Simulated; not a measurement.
# Sc2NS2 MXene bilayer, AA: dipole of the cell against applied field, fitted and tested on a withheld row

System: Sc2NS2 MXene bilayer, AA, 4 S, 4 Sc and 2 N in the cell. Cell as run: a = 3.297, b = 3.297, c = 32.748 Å, angles 90.0, 90.0, 120.0°, 10 atoms. From the study “Sc2NS2 MXene bilayer (AA) in a perpendicular field”.

Method: plane-wave DFT, PBE-D4, built-in PAW; response to a field along the normal, atoms held. The program's warnings: xc potential rough in thin density. There is no gap over 0.03 eV, with or without the field. The first relaxation ran with spin and lost its moment, and the later runs have none; other magnetic states were not tried.

The table, with one value held back:

| applied field (V/Å) | dipole of the cell (e·Å) |
| --- | --- |
| -0.05 | -0.0434 |
| 0 | 0.0000 |
| 0.05 | 0.0434 |
| 0.1 | 0.0867 |
| 0.2 | ? |
| 0.3 | 0.2602 |

Fit the rows given and predict the dipole of the cell at applied field = 0.2 V/Å.

**Law.** In a weak field the induced dipole is proportional to the field, so the points should lie on a straight line whose intercept is the permanent dipole. In symbols, p = c0 + c1 F, with dipole of the cell in e·Å.

**Fit.** Least squares on 5 rows: the means are 0.08 for F and 0.06938 for the value; the sums about the means are Sxx = 0.073 and Sxy = 0.063318. So c1 = Sxy/Sxx = 0.86737 and c0 = 0.06938 − c1 × 0.08 = -9.5890e-6.

| applied field (V/Å) | computed | fit | computed − fit |
| --- | --- | --- | --- |
| -0.05 | -0.0434 | -0.04338 | -0.00002 |
| 0 | 0.0000 | -0.00001 | 0.00001 |
| 0.05 | 0.0434 | 0.04336 | 0.00004 |
| 0.1 | 0.0867 | 0.08673 | -0.00003 |
| 0.3 | 0.2602 | 0.26020 | 0.00000 |

The slope, 0.867 e Å²/V, is the response of the cell; times 14.40 eV Å it is a polarisability volume α of 12.5 Å³. Over the cell's area of 9.413 Å², 4πα/A = 16.7 Å, which in a slab model is d (1 − 1/ε).

**Prediction.** At applied field = 0.2 V/Å the law predicts 0.17346 e·Å. The computed value is 0.1735 e·Å, within one unit of its last digit of the prediction. The row lies between fitted rows, so this is an interpolation. The miss is of the size of the rounding of the printed values.

Measured cost of this study's runs, whether or not they are used above (PBE-D4, Sc2S2N, 10 atoms, k-mesh 18×18×1, cutoff 420 eV), all on 4 threads of Intel Xeon Platinum 8488C (Sapphire Rapids), shared host:

| run | runs | wall time |
| --- | --- | --- |
| SCF, bands and DOS | 2 | 49 to 51 s each |
| SCF and bands | 4 | 31 to 34 s each |

[Hosts, paths, dates, database ids (printed as entryN), source tags and the programs' standing remarks are cut or masked in the printed files.]

[Maps of the electrostatic potential energy from the program leave out the sawtooth potential of an applied field or a dipole correction, so their vacuum need not be flat; planar profiles and work functions include it.]
